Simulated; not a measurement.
# Calculated records

```xyz
28
Lattice="2.734 0.000 0.000 -1.367 2.368 0.000 0.000 0.000 75.551" Properties=species:S:1:pos:R:3 subject="Os(0001) + 4 layers Pd(111) / 5.0 Å vacuum / Os(0001): current against voltage" method="plane-wave DFT, PBE, PAW files; density and current solved under bias between two reservoirs (Landauer), atoms on ideal sites; PAW set soft_1 (and 1 further level or step)" program="unnamed code" settings_of_one_run="cutoff 420 eV, 8×8×1 k-mesh, Fermi-Dirac occupations, smearing width 0.1 eV, lead face Os(0001), overlayer Pd(111), overlayer layers 4, gap 5 A, plane to plane, PAW set soft 1" cost="1 run, 23 min in all on 4 threads of Arm Neoverse V1, shared host (the runs of this entry)" notes="The program’s warnings: xc potential rough in thin density. Spin-orbit coupling is left out, which matters for Os." conductance_at_0_v="4.9e13 S/m²" current_density_at_minus_1_v="-6.48e13 A/m²" current_density_at_minus_0p5_v="-2.71e13 A/m²" current_density_at_0p5_v="2.52e13 A/m²" current_density_at_1_v="4.83e13 A/m²" voltage_drop_at_1_v="0.958 V"
Os    0.000    1.579    7.000
Os    1.367    0.789    9.160
Os    0.000    1.579   11.320
Os    1.367    0.789   13.480
Os    0.000    1.579   15.639
Os    1.367    0.789   17.799
Os    0.000    1.579   19.959
Os    1.367    0.789   22.119
Os    0.000    1.579   24.279
Os    1.367    0.789   26.439
Os    0.000    1.579   28.598
Os    1.367    0.789   30.758
Pd    0.000    0.000   32.975
Pd    0.000    1.579   35.247
Pd    1.367    0.789   37.520
Pd    0.000    0.000   39.793
Os    1.367    0.789   44.793
Os    0.000    1.579   46.953
Os    1.367    0.789   49.113
Os    0.000    1.579   51.273
Os    1.367    0.789   53.432
Os    0.000    1.579   55.592
Os    1.367    0.789   57.752
Os    0.000    1.579   59.912
Os    1.367    0.789   62.072
Os    0.000    1.579   64.232
Os    1.367    0.789   66.392
Os    0.000    1.579   68.551
```

[Logs are printed without paths, hosts, clocks, repeated set-up lines and the standing remarks that a program may print on its own settings, such as how far it seeks lower states.]

[Hosts, paths, dates, database ids (printed as entryN), source tags and the programs' standing remarks are cut or masked in the printed files.]
